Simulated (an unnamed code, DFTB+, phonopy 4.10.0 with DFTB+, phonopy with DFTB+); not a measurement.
# TlB2 (P6/mmm): a ladder of cost for phonons, part 2 of 3

Aim: how near do cheap force models come to DFT for the phonons of TlB2 (P6/mmm)?

unnamed code; DFT PBEsol, scalar-relativistic, plane waves, PAW (first level; the others are named where they enter).

So far. Step 2 (A probe with smearing): No gap opens on this mesh, so smearing is kept; the start stands at 110 GPa. Step 5 (Tight relaxation): The pressure is down to 0.005 GPa, small enough for phonons.

The structure was built from a prototype and need not be the compound's stable phase.

## Step 6: Linear response in the unnamed code

Linear response needs no supercell and no finite shift, so it serves as the reference.

Input file input.yaml:

```yaml
crystal:
  lattice:
    - [3.1093326321, 0.0, 0.0]
    - [-1.554666316, 2.6927610482, 0.0]
    - [0.0, 0.0, 4.7707280552]
  atoms:
    - { symbol: Tl, position: [0.0, 0.0, 0.0] }
    - { symbol: B, position: [0.3333333333, 0.6666666667, 0.5] }
    - { symbol: B, position: [0.6666666667, 0.3333333333, 0.5] }
kpoints:
  mp_grid: { grid: [15, 15, 9] }
hamiltonian:
  xc: pbesol
scf:
  occupations: { method: methfessel_paxton, width: 0.15 }
output:
  eigenvalues: true
phonons:
  method: dfpt
  qmesh: [3, 3, 3]
  temperatures: { t_max: 1000, t_step: 50 }
  qpath:
    path:
      - [[0.0, 0.0, 0.0], [0.5, 0.0, 0.0], [0.33333333, 0.33333333, 0.0], [0.0, 0.0, 0.0], [0.0, 0.0, 0.5], [0.5, 0.0, 0.5], [0.33333333, 0.33333333, 0.5], [0.0, 0.0, 0.5]]
      - [[0.5, 0.0, 0.5], [0.5, 0.0, 0.0]]
      - [[0.33333333, 0.33333333, 0.5], [0.33333333, 0.33333333, 0.0]]
    npoints: 12
```

On the command line:

```
$ dft run input.yaml --threads 2 --pin off --max-ram 5120MiB --backend cpu --events-out ev --progress --plain --runs-dir out
```

Numbers of over 12 decimals in the logs are rounded to 6 here.

What it wrote:

```text
[...]
Crystal: 3 atoms, lattice volume = 39.944 Å³
Basis set: ecut = 420 eV, 759 PW (Γ), exchange–correlation on 48×48×64 points (8 copies of the dense FFT grid, shifted against one another)
Bands: 14, of which v1, the nominal top of the filled ones, is band 10 counted from 1 (9 counted from 0)
Symmetry: 24 space group operations
k-points: 135 of 2025
[...]
SCF iter   1: F=—  HF=-11598.878121 eV  |F-HF|=—  |Δ(HF+E_count)|=         —  Δρ=7.11e-3  dr2=4.94e-2  ethr=1.77e-3  ⟨swp⟩=5.2  Hψ=9764  notcnv=0
[...]
SCF iter   8: F=-11598.866910 eV  HF=-11598.866910 eV  |F-HF|=0.00e0  |Δ(HF+E_count)|=  4.55e-11  S|Δr|=    0.00e0  Δρ=6.94e-8  dr2=1.14e-12  ethr=1.00e-12  ⟨swp⟩=5.9  Hψ=8105  notcnv=0
[...]
SCF 1 converged in 8 iterations: F = -11598.866910 eV  dr2 = 1.14e-12
[...]
phonons: the bands overlap, so this run is a metal and interpolates without the dipole-dipole term. If the crystal is really an insulator or semiconductor, its LO-TO splitting is missing
NSCF: frozen V_eff on 135 k-points
WARN: eigensolver did not converge in 2 slots of this pass, the one above among them; of largest residual over every band (k=11): 1 band(s) unlocked (lowest unlocked band 13, counted from 0; max residual 3.46e-5 eV among the unlocked bands, 3.46e-5 eV over every band); of lowest unlocked band (k=6): band 13
[...]
DFPT response loops at q = (0, 0, 0) (fractional): preconditioner auto → Kerker (q_TF=auto, 2.411 Å⁻¹) (partly filled bands, converged f_vac=0.000); β = 1.00, the filter's whole step (`scf.mixing.beta` (0.50) is not read by the response loops under this deck's `scf.mixing.preconditioner`; to damp them name `kerker` or `kerker_dos`, under which they read `scf.mixing.beta`, and type it under 1.00, their step now; both keys bind the ground state too); Broyden in place of MSR1
[...]
SCF converged after 8 iterations
[...]
Free energy (F): -11598.866910 eV
[...]
Internal energy: -11598.865283 eV  (E = F + TS)
E sigma→0 (E₀):  -11598.866503 eV
Entropy (-TS):   -0.001627 eV (-0.542 meV/atom)
Fermi energy:    10.673121 eV
[...]
--- Band table (eV; the first three rows and the last of 135) ---
  k-point 0: bands = [... 6 lower, 4.9948, 5.7707, 11.7392, 11.7392, 17.8344, 17.8344, 19.1185, 20.0075]
  k-point 1: bands = [... 6 lower, 3.9636, 6.9321, 11.7326, 11.7326, 17.9023, 17.9023, 19.1123, 19.7121]
  k-point 2: bands = [... 6 lower, 2.7675, 8.5129, 11.7165, 11.7165, 18.0876, 18.0876, 18.2350, 19.0966]
  k-point 134: bands = [... 6 lower, 5.1514, 5.9930, 7.6283, 9.3908, 9.3908, 16.7314, 16.7314, 18.5400]
--- Phonons (Γ-DFPT): 4 representative perturbations + reference (Σ response iterations 12) ---
  ASR residual: 6.880e-5 → 0.000e0 eV/Å²; symmetrization residual: 8.632e-7 eV/Å²
  ASR residual per site (eV/Å²): 6.88e-5 2.25e-5 2.25e-5
  Γ frequencies (cm⁻¹): 0.00 0.00 0.00 12.81 12.81 165.68 232.60 232.60 539.37
--- Phonons (arbitrary-q DFPT): 6 irreducible q on the 3×3×3 mesh ---
  q = [0.0000, 0.0000, 0.0000] (star 1, of the zone-centre solve; hermiticity 2.75e-7, symmetrization 4.40e-11): 0.00 0.00 0.00 12.81 12.81 165.68 232.60 232.60 539.37
  q = [0.0000, 0.0000, 0.3333] (star 2, 4 solved perturbations in 1638 linear systems a pass and spin channel, the states on 576 of 2025 k-point pairs; hermiticity 6.79e-8, symmetrization 3.61e-9): -54.59 -54.59 10.24 10.24 52.89 154.59 194.07 194.07 558.65
  q = [0.0000, 0.3333, 0.0000] (star 6, 6 solved perturbations on 600 of 2025 k-point pairs; hermiticity 1.64e-7, symmetrization 3.14e-10): 8.08 48.73 112.51 221.95 271.92 405.84 446.27 563.24 565.21
[...]
sum rule: each row above includes the acoustic sum rule's correction from the zone centre's row sums; it moved no ω² by more than (0.75 cm⁻¹)²
  mesh force constants: q→R imaginary residual 1.71e-16; ASR residual 6.880e-5 → 0.000e0 eV/Å²; symmetrization residual 5.329e-15 eV/Å²
  interpolated dispersion: 111 rows × 9 modes
  density of states and harmonic sums: on the 24×24×15 q-mesh, interpolated from the force constants of a 3×3×3 supercell (no non-analytic term)
  largest difference from the sums on the solved wave vectors: F 2.64e-2 eV, S 2.65e-5 and C_V 2.81e-6 eV/K
  zero-point energy: 0.162322 eV/cell   skipped modes (ω ≤ 0): 267, of them read as no rigid motion or as one in doubt: 264 (4.762e-1 modes/cell left out, lowest -99.12 cm⁻¹)   left out of the sums: 5.29e-2 of the cell's modes: C_V's classical limit lies that fraction below 3 k_B per atom; for a crystal, a wire or a layer, F and S can be off by more, and a phonons.interpolated_qmesh denser along its periods is the remedy for the sampling
```

The job ended after 4.1 min (2 threads of Intel Xeon Platinum 8488C (Sapphire Rapids), shared host; peak memory 1.6 GiB; 8.2 min of CPU time).

Worked out from the results:

```
sum-rule residual before enforcement                               : 6.88e-5 eV/Å²
lowest frequency on the path                                       : -103.5 cm⁻¹
share of modes beyond 3i cm⁻¹ on the dense interpolated mesh       : 0.0553
highest optical zone-centre mode (no LO-TO term)                   : 539.4 cm⁻¹
lowest optical zone-centre mode                                    : 12.81 cm⁻¹
lowest mode on the q mesh (acoustic ones at the zone centre apart) : -54.59 cm⁻¹
```

Frequencies (cm⁻¹) at each irreducible wavevector; negative means imaginary. Frequencies by wavevector:

```csv
q (fractions),star,mode 1,mode 2,mode 3,mode 4,mode 5,mode 6,mode 7,mode 8,mode 9
0 0 0,1,0,0,0,12.81,12.81,165.7,232.6,232.6,539.4
0 0 0.3333,2,-54.59,-54.59,10.24,10.24,52.89,154.6,194.1,194.1,558.6
0 0.3333 0,6,8.08,48.73,112.5,221.9,271.9,405.8,446.3,563.2,565.2
0 0.3333 0.3333,12,26.21,50.86,104.5,198.2,270.8,406.7,452.6,560.4,585.4
0.3333 0.3333 0,2,-16.46,104.3,104.3,311.1,311.1,492.8,598.9,598.9,710.6
0.3333 0.3333 0.3333,4,-25.58,103.4,103.4,268.4,268.4,494,594.7,594.7,719.9
```

No LO-TO term; unit eigenvectors of the mass-weighted matrix. Modes at Γ, with each element's share of the kinetic energy:

```csv
mode,frequency (cm⁻¹),Tl %,B %
1,0.0,90,10
2,0.0,90,10
3,0.0,90,10
4,12.8,10,90
5,12.8,10,90
6,165.7,10,90
7,232.6,0,100
8,232.6,0,100
9,539.4,0,100
```

Displacements in mode 5 (12.8 cm⁻¹), the largest set to 1:
```
Tl1 -0.11  0.03  0.00
B2   1.00 -0.27  0.00
B3   1.00 -0.27  0.00
```

Displacements in mode 8 (232.6 cm⁻¹), the largest set to 1:
```
Tl1  0.00  0.00  0.00
B2  -1.00  0.23  0.00
B3   1.00 -0.23  0.00
```

The lowest mode on the 3×3×3 mesh, acoustic ones at Γ apart, is imaginary, 55i cm⁻¹.

## Step 7: Displaced cells, DFTB+ GFN1-xTB

Moving one atom of a 3×3×3 supercell by 0.02 Å and reading all forces gives a row of force constants; symmetry keeps the number of cells small. Extended tight binding keeps a minimal basis and fitted matrix elements, to save cost against DFT; its parameters were fitted to molecules.

This step: GFN1-xTB tight binding, periodic (DFTB+ 25.1).

Input file forces.py:

```python
import os
import numpy as np
from ase.io import read, write
from ase.units import Rydberg
from ase.calculators.dftb import Dftb
from glob import glob

def calculator(label):
    return Dftb(label=label, directory=label, kpts={'size': (5, 5, 3), 'gamma': True}, Hamiltonian_='xTB', Hamiltonian_Method='GFN1-xTB', Hamiltonian_SCCTolerance=1e-8, Hamiltonian_MaxSCCIterations=200, Hamiltonian_Filling='Fermi { Temperature [K] = 1160 }', Hamiltonian_Mixer='Broyden { MixingParameter = 0.1 }')

forces = []
for name in sorted(glob('POSCAR-*')):
    atoms = read(name, format='vasp')
    atoms.calc = calculator(name.replace('POSCAR', 'disp'))
    forces.append(atoms.get_forces())
    print(name, 'energy', round(atoms.get_potential_energy(), 6), 'eV  largest force', round(float(abs(forces[-1]).max()), 5), 'eV/A', flush=True)
np.save('forces.npy', np.array(forces))
```

Input file POSCAR:

```
Tl B 
 1.0000000000000000
     3.1093326320781705   -0.0000000000288665    0.0000000000000000
    -1.5546663160140861    2.6927610482100626    0.0000000000000000
     0.0000000000000000    0.0000000000000000    4.7707280552117846
 Tl  B  
   1   2
Direct
 -0.0000000000000000 -0.0000000000000000  0.0000000000000000
  0.3333333333333334  0.6666666666666667  0.5000000000000000
  0.6666666666666667  0.3333333333333334  0.5000000000000000
```

Input file displace.py:

```python
import phonopy
from phonopy.interface.calculator import read_crystal_structure, write_supercells_with_displacements
cell, info = read_crystal_structure('POSCAR', interface_mode='vasp')
ph = phonopy.Phonopy(cell, supercell_matrix=[3, 3, 3], primitive_matrix='P')
ph.generate_displacements(distance=0.02)
write_supercells_with_displacements('vasp', ph.supercell, ph.supercells_with_displacements)
ph.save('phonopy_disp.yaml')
print(len(ph.supercells_with_displacements), 'displaced supercells of', len(ph.supercell), 'atoms')
```

On the command line:

```
$ python displace.py
$ OMP_NUM_THREADS=2 python forces.py
```

What it wrote:

```text
POSCAR-001 energy -2976.932617 eV  largest force 0.05922 eV/A
POSCAR-002 energy -2976.931748 eV  largest force 0.13966 eV/A
```

The largest force components lie between 0.059 and 0.14 eV/Å.

## Step 8: Force constants by phonopy, DFTB+ GFN1-xTB

Forces over shifts give the constants, symmetry fills in the rest, and the drift of the forces is removed so that the acoustic modes vanish at Γ. Only wavevectors that fit the supercell are exact.

Input file phonons.py:

```python
import numpy as np
import phonopy

ph = phonopy.load('phonopy_disp.yaml', produce_fc=False, is_nac=False)
f = np.load('forces.npy')
ph.forces = f - f.mean(axis=1, keepdims=True)
ph.produce_force_constants()
ph.symmetrize_force_constants()
ph.run_mesh([3, 3, 3], is_gamma_center=True)
m = ph.get_mesh_dict()
for q, w, x in zip(m['qpoints'], m['weights'], m['frequencies']):
    print('q', np.round(q, 4), 'weight', w, 'THz', np.round(x, 3))
ph.run_mesh([15, 15, 15], is_gamma_center=True)
ph.run_thermal_properties(temperatures=[100, 300], cutoff_frequency=0.05)
for t, F, S, C in zip(*ph.thermal_properties.thermal_properties):
    print(f'T {t:.0f} K  F {F:.3f} kJ/mol  S {S:.3f} J/K/mol  Cv {C:.3f} J/K/mol')
```

On the command line:

```
$ python phonons.py
```

What it wrote:

```text
<dir> DeprecationWarning: get_mesh_dict() is deprecated. Use the mesh property to access the Mesh result object; its qpoints, weights, frequencies, eigenvectors, and group_velocities attributes replace the dict keys.
  m = ph.get_mesh_dict()
q [0. 0. 0.] weight 1 THz [-1.844 -1.844 -0.    -0.     0.     8.025 15.287 16.17  16.17 ]
q [0.3333 0.     0.    ] weight 6 THz [ 1.032  1.15   3.465  9.492  9.512 13.86  14.856 20.178 21.37 ]
q [0.3333 0.3333 0.    ] weight 2 THz [ 1.111  3.122  3.122 11.65  11.65  17.692 17.692 17.722 20.726]
q [0.     0.     0.3333] weight 2 THz [-2.592 -2.592 -0.474 -0.474  2.143  6.493 15.749 15.749 15.99 ]
q [0.3333 0.     0.3333] weight 12 THz [ 0.963  1.636  3.336  8.423  9.616 14.167 14.937 20.862 21.523]
q [0.3333 0.3333 0.3333] weight 4 THz [ 1.306  3.044  3.044 10.748 10.748 17.394 17.394 17.712 20.757]
T 100 K  F 17.095 kJ/mol  S 31.645 J/K/mol  Cv 27.870 J/K/mol
T 300 K  F 5.968 kJ/mol  S 76.775 J/K/mol  Cv 55.960 J/K/mol
```

Numbers from this step:

```yaml
share_of_modes_beyond_3i_cm_minus1_on_the_dense_interpolated_mesh: 0.0122
lowest_frequency_on_the_path: -93.39 cm⁻¹
lowest_optical_zone_centre_mode: -61.5 cm⁻¹
lowest_mode_on_the_q_mesh_acoustic_ones_at_the_zone_centre_apart: -86.45 cm⁻¹
```

No LO-TO term; unit eigenvectors of the mass-weighted matrix. Modes at Γ, with each element's share of the kinetic energy (negative means imaginary):

```csv
mode,frequency (cm⁻¹),Tl %,B %
1,-61.5,10,90
2,-61.5,10,90
3,0.0,90,10
4,0.0,90,10
5,0.0,90,10
6,267.7,10,90
7,509.9,0,100
8,539.4,0,100
9,539.4,0,100
```

Displacements in mode 2 (-61.5 cm⁻¹), the largest set to 1:
```
Tl1 -0.11 -0.03  0.00
B2   1.00  0.25  0.00
B3   1.00  0.25  0.00
```

Displacements in mode 9 (539.4 cm⁻¹), the largest set to 1:
```
Tl1  0.00  0.00  0.00
B2  -1.00 -0.06  0.00
B3   1.00  0.06  0.00
```

Frequencies (cm⁻¹) at each irreducible wavevector; negative means imaginary. Frequencies by wavevector:

```csv
q (fractions),star,mode 1,mode 2,mode 3,mode 4,mode 5,mode 6,mode 7,mode 8,mode 9
0 0 0,1,-61.5,-61.5,0,0,0,267.7,509.9,539.4,539.4
0.3333 0 0,6,34.44,38.37,115.6,316.6,317.3,462.3,495.6,673.1,712.8
0.3333 0.3333 0,2,37.05,104.2,104.2,388.6,388.6,590.1,590.1,591.1,691.3
0 0 0.3333,2,-86.45,-86.45,-15.82,-15.82,71.49,216.6,525.3,525.3,533.4
0.3333 0 0.3333,12,32.11,54.57,111.3,281,320.7,472.6,498.2,695.9,717.9
0.3333 0.3333 0.3333,4,43.55,101.5,101.5,358.5,358.5,580.2,580.2,590.8,692.4
```

Phonopy, no LO-TO term. The phonon branches at the labelled points (cm⁻¹):

```csv
point,branch 1,branch 2,branch 3,branch 4,branch 5,branch 6,branch 7,branch 8,branch 9
Γ,-62,-62,0,0,0,268,510,539,539
halfway,26,32,94,242,292,389,485,646,677
M,41,41,134,375,396,409,614,680,714
halfway,39,69,126,374,406,460,602,682,688
K,37,104,104,389,389,590,590,591,691
halfway,35,44,100,300,302,424,476,666,691
Γ,-62,-62,0,0,0,268,510,539,539
halfway,-79,-79,-14,-14,56,236,526,530,530
A,-93,-93,-18,-18,89,194,521,521,541
halfway,22,71,89,243,251,393,506,667,682
L,39,52,125,299,393,432,618,714,716
halfway,49,67,119,308,407,451,600,678,706
H,46,100,100,348,348,577,577,591,693
halfway,41,67,95,252,313,419,492,687,700
A,-93,-93,-18,-18,89,194,521,521,541
jump to L,39,52,125,299,393,432,618,714,716
halfway,40,46,131,339,395,421,616,698,714
M,41,41,134,375,396,409,614,680,714
jump to H,46,100,100,348,348,577,577,591,693
halfway,42,102,102,369,369,584,584,591,692
K,37,104,104,389,389,590,590,591,691
```

The phonon branches as a text plot (rows in cm⁻¹):

```
    708 |    ****** *****              *************    *********
    674 |    *******  *****           **    *   *  **      **
    640 |   *       *     **                 *       *
    606 |  *    ******     *         *    ******        *********
    572 | *    *      *     *       *    *    **      *      ***
    538 |*          *  *     *********  *     * **   ***
    503 |**** *       * * ******      **     *  * ***
    469 |    **    *   * *              *        *
    435 |    * *  *    ***             * ****    ***    ***
    401 |       ******* *             *   ****  * *     *****   *
    367 |      ****** *   *             **    *     *      *****
    333 |   * **       **                    ***         **
    299 |   **           ***           * ****   ** * *  *
    265 |*** *             *****     ****         ***
    231 |                 *     **   **             **
    196 |   *              *      ***                ***
    162 |  *                *        *
    128 | *   ******* ***               ******   *    * *****
     94 |   **      ***  ** *     ******     **** *** **     ****
     60 |***     ***   *** * *  **  ******************* ***  *
     26 |********************* *      *****        **** ***** ***
     -8 |**                 **********                **
    -42 |*                   *                         *
    -76 |                     ******                   *
         Γ      M    K        Γ   A       L    H       A|L M|H  K
```

The phonon density of states has structure finer than the step of the table below, so its rows give means over 25 cm⁻¹, whole bins alone (the curve runs from -103 to 757 cm⁻¹). Peaks (cm⁻¹: height): B 302.6: 0.0144, 432.5: 0.0148, 702.9: 0.0352; Tl 43.0: 0.0567, 118.8: 0.0267.

Phonopy on the run's constants, 21x21x13 mesh, Gaussian sigma 6.1 cm-1. The phonon density of states by wavenumber; means over each step; values in 1/cm⁻¹/cell:

```csv
wavenumber (cm⁻¹),B,Tl
-75,3.3e-4,9.1e-6
-50,4.1e-4,8.7e-5
-25,2.0e-4,0.00173
0,6.8e-5,0.00310
25,4.7e-4,0.0201
50,9.5e-4,0.0437
75,6.7e-4,0.0170
100,6.5e-4,0.0149
125,0.00172,0.0178
150,9.6e-4,6.3e-4
175,0.00165,3.4e-6
200,0.00248,2.6e-5
225,0.00436,7.0e-5
250,0.00662,1.9e-4
275,0.0107,3.1e-4
300,0.0124,2.1e-4
325,0.0105,9.9e-5
350,0.0101,3.3e-5
375,0.00916,1.0e-5
400,0.0113,1.2e-5
425,0.0142,1.3e-5
450,0.0112,8.3e-6
475,0.0112,3.7e-6
500,0.0112,0
525,0.00849,0
550,0.00757,0
575,0.00894,0
600,0.00905,0
625,0.00592,0
650,0.00716,0
675,0.0159,0
700,0.0327,0
725,0.0108,0
```

The thermal lines of the log leave the imaginary modes out and are not taken as results.

The top of the spectrum, reached at another wavevector, goes from 722.9 cm⁻¹ in the first level to 725.2 cm⁻¹ in the same cell, which was relaxed with PBEsol and not with GFN1-xTB.

## Step 9: The two compared: unnamed-code PBEsol and DFTB+ GFN1-xTB

Modes are matched by rank at each shared wavevector, so modes of unlike symmetry can be paired where their order differs.

Numbers from this step:

```yaml
root_mean_square_difference: 106.4 cm⁻¹
largest_difference: 331.3 cm⁻¹
root_mean_square_difference_on_the_path: 90.6 cm⁻¹
largest_difference_on_the_path: 341.2 cm⁻¹
```

The 12 of 51 modes that differ most. Frequencies side by side:

```csv
q (reciprocal lattice),mode,unnamed-code PBEsol (cm⁻¹),DFTB+ GFN1-xTB (cm⁻¹)
0 0 0,6,165.7,267.7
0 0 0,7,232.6,509.9
0 0 0,8,232.6,539.4
0 0 0.3333,7,194.1,525.3
0 0 0.3333,8,194.1,525.3
0 0.3333 0,4,221.9,316.6
0 0.3333 0,8,563.2,673.1
0 0.3333 0,9,565.2,712.8
0 0.3333 0.3333,8,560.4,695.9
0 0.3333 0.3333,9,585.4,717.9
0.3333 0.3333 0,6,492.8,590.1
0.3333 0.3333 0.3333,4,268.4,358.5
```

Lines: unnamed-code PBEsol. The phonon branches at the labelled points (cm⁻¹):

```csv
point,branch 1,branch 2,branch 3,branch 4,branch 5,branch 6,branch 7,branch 8,branch 9
Γ,0,0,0,13,13,166,233,233,539
halfway,-3,40,92,179,194,310,477,483,487
M,8,55,130,282,358,373,493,639,642
halfway,-10,75,123,282,356,431,535,620,684
K,-16,104,104,311,311,493,599,599,711
halfway,-5,53,98,203,249,378,469,483,549
Γ,0,0,0,13,13,166,233,233,539
halfway,-44,-44,9,9,44,158,208,208,552
A,-63,-63,11,11,61,151,179,179,565
halfway,43,43,83,176,185,306,473,500,501
L,-12,59,111,195,355,393,497,635,672
halfway,-21,78,110,198,350,430,533,620,700
H,-28,103,103,253,253,494,593,593,723
halfway,37,55,89,186,250,378,477,482,564
A,-63,-63,11,11,61,151,179,179,565
L,-12,59,111,195,355,393,497,635,672
halfway,-10,57,125,240,357,383,495,638,656
M,8,55,130,282,358,373,493,639,642
H,-28,103,103,253,253,494,593,593,723
halfway,-23,104,104,283,283,494,596,596,717
K,-16,104,104,311,311,493,599,599,711
```

The same for DFTB+ GFN1-xTB:

```csv
point,branch 1,branch 2,branch 3,branch 4,branch 5,branch 6,branch 7,branch 8,branch 9
Γ,-62,-62,0,0,0,268,510,539,539
M,41,41,134,375,396,409,614,680,714
K,37,104,104,389,389,590,590,591,691
Γ,-62,-62,0,0,0,268,510,539,539
A,-93,-93,-18,-18,89,194,521,521,541
L,39,52,125,299,393,432,618,714,716
H,46,100,100,348,348,577,577,591,693
A,-93,-93,-18,-18,89,194,521,521,541
L,39,52,125,299,393,432,618,714,716
M,41,41,134,375,396,409,614,680,714
H,46,100,100,348,348,577,577,591,693
K,37,104,104,389,389,590,590,591,691
```

The first set of phonon branches as a text plot (rows in cm⁻¹):

```
    708 |          ****                     *****            ****
    673 |         *    *                  **     *      **
    639 |       ***     *               *****           *****
    604 |      *   *****                **   ******          ****
    570 |     *     * * *        ***         ****  *  **
    535 |**  *     *   * *  *****   ** *    *    **  *
    501 |  **   *** **  * **          *   **  **    *   *********
    466 |    * *      *  *            ** *   *  *  *
    432 |   * *    *   ** **            *        ** *
    397 |  *  **  *    *   *         *   ****           ***
    363 |  * *  ****  * **           * *  ***    * * *  *****
    328 |      *    **    *         *    *   *  * * **
    294 | *     *****       *       * * *     **      *     *  **
    259 |*  * **      ** * * *                     *  *    * **
    224 |    **         *     ***      *     ***       * **
    190 |  ***           ***     *** ********   *****   *
    155 |**                 *********                ***
    121 |   * ***********   *       *   **********      ***** ***
     86 | * **     ** ******          **    ********* *      *
     52 |* ********      *****  ************      ***********
     17 |*** *****          **********  **        *  ***   **
    -17 |****     **************          ********      ***  ****
    -52 |**                 **  ****                   *
    -86 |                          **                ***
         Γ      M    K        Γ   A       L    H        L   H   K
```

Differences on the mesh leave out the acoustic modes at Γ and count each listed wavevector once.

The largest difference on the solved modes is 331.3 cm⁻¹, 46 % of the first level's highest frequency, between 194 and 525 cm⁻¹ as paired by rank.

[end of part 2 of 3]

[Host names and launcher messages were left out of these logs when they were recorded.]

[Logs are printed without paths, hosts, clocks, repeated set-up lines and the standing remarks that a program may print on its own settings, such as how far it seeks lower states.]

[Hosts, paths, dates, database ids (printed as entryN), source tags and the programs' standing remarks are cut or masked in the printed files.]
